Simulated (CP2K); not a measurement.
Two runs for the C K edge of thioacetone. Run A: CP2K XAS_TDP, all-electron GAPW, PBEh(45%), aug-cc-pVDZ, TDA, no relativity. Run B differs in one setting.

First lines with a strength over 0.0015. A:

| atom | energy (eV) | states | strength, one atom |
| --- | --- | --- | --- |
| C1 (bonded to C and 3 H), 2 alike | 283.95 | 1 | 0.0073 |
|  | 284.88 | 1 | 0.0241 |
|  | 284.96 | 1 | 0.0213 |
|  | 285.35 | 1 | 0.0017 |
|  | 285.75 | 1 | 0.0066 |
| C2 (bonded to 2 C and S) | 280.69 | 1 | 0.0684 |
|  | 287.29 | 1 | 0.0182 |
|  | 287.43 | 1 | 0.0050 |
|  | 287.79 | 1 | 0.0027 |
|  | 288.09 | 1 | 0.0071 |

B:

| atom | energy (eV) | states | strength, one atom |
| --- | --- | --- | --- |
| C1 (bonded to C and 3 H), 2 alike | 284.25 | 1 | 0.0073 |
|  | 285.17 | 1 | 0.0241 |
|  | 285.25 | 1 | 0.0213 |
|  | 285.64 | 1 | 0.0017 |
|  | 286.05 | 1 | 0.0066 |
| C2 (bonded to 2 C and S) | 280.98 | 1 | 0.0685 |
|  | 287.59 | 1 | 0.0186 |
|  | 287.72 | 1 | 0.0050 |
|  | 288.08 | 1 | 0.0027 |
|  | 288.38 | 1 | 0.0070 |

**Question.** Which was it: GW2X switched on, the functional, scalar relativity switched on, the basis?

Scalar relativity switched on. Relativity shifts all lines of an element by nearly the same amount and keeps their strengths. Against PBEh(45%) in aug-cc-pVDZ, the leading lines move by +0.29 eV (C1, to 285.17) and +0.29 eV (C2, to 280.98).

What the underlying runs cost (CP2K, core-level spectrum, PBEh(45%), all-electron, C3H6S, 10 atoms, basis aug-cc-pVDZ): 2 runs, 60 to 62 s each, on 2 threads of Intel Xeon Platinum 8559C (Emerald Rapids), shared host.

[Hosts, paths, dates, database ids (printed as entryN), source tags and the programs' standing remarks are cut or masked in the printed files.]
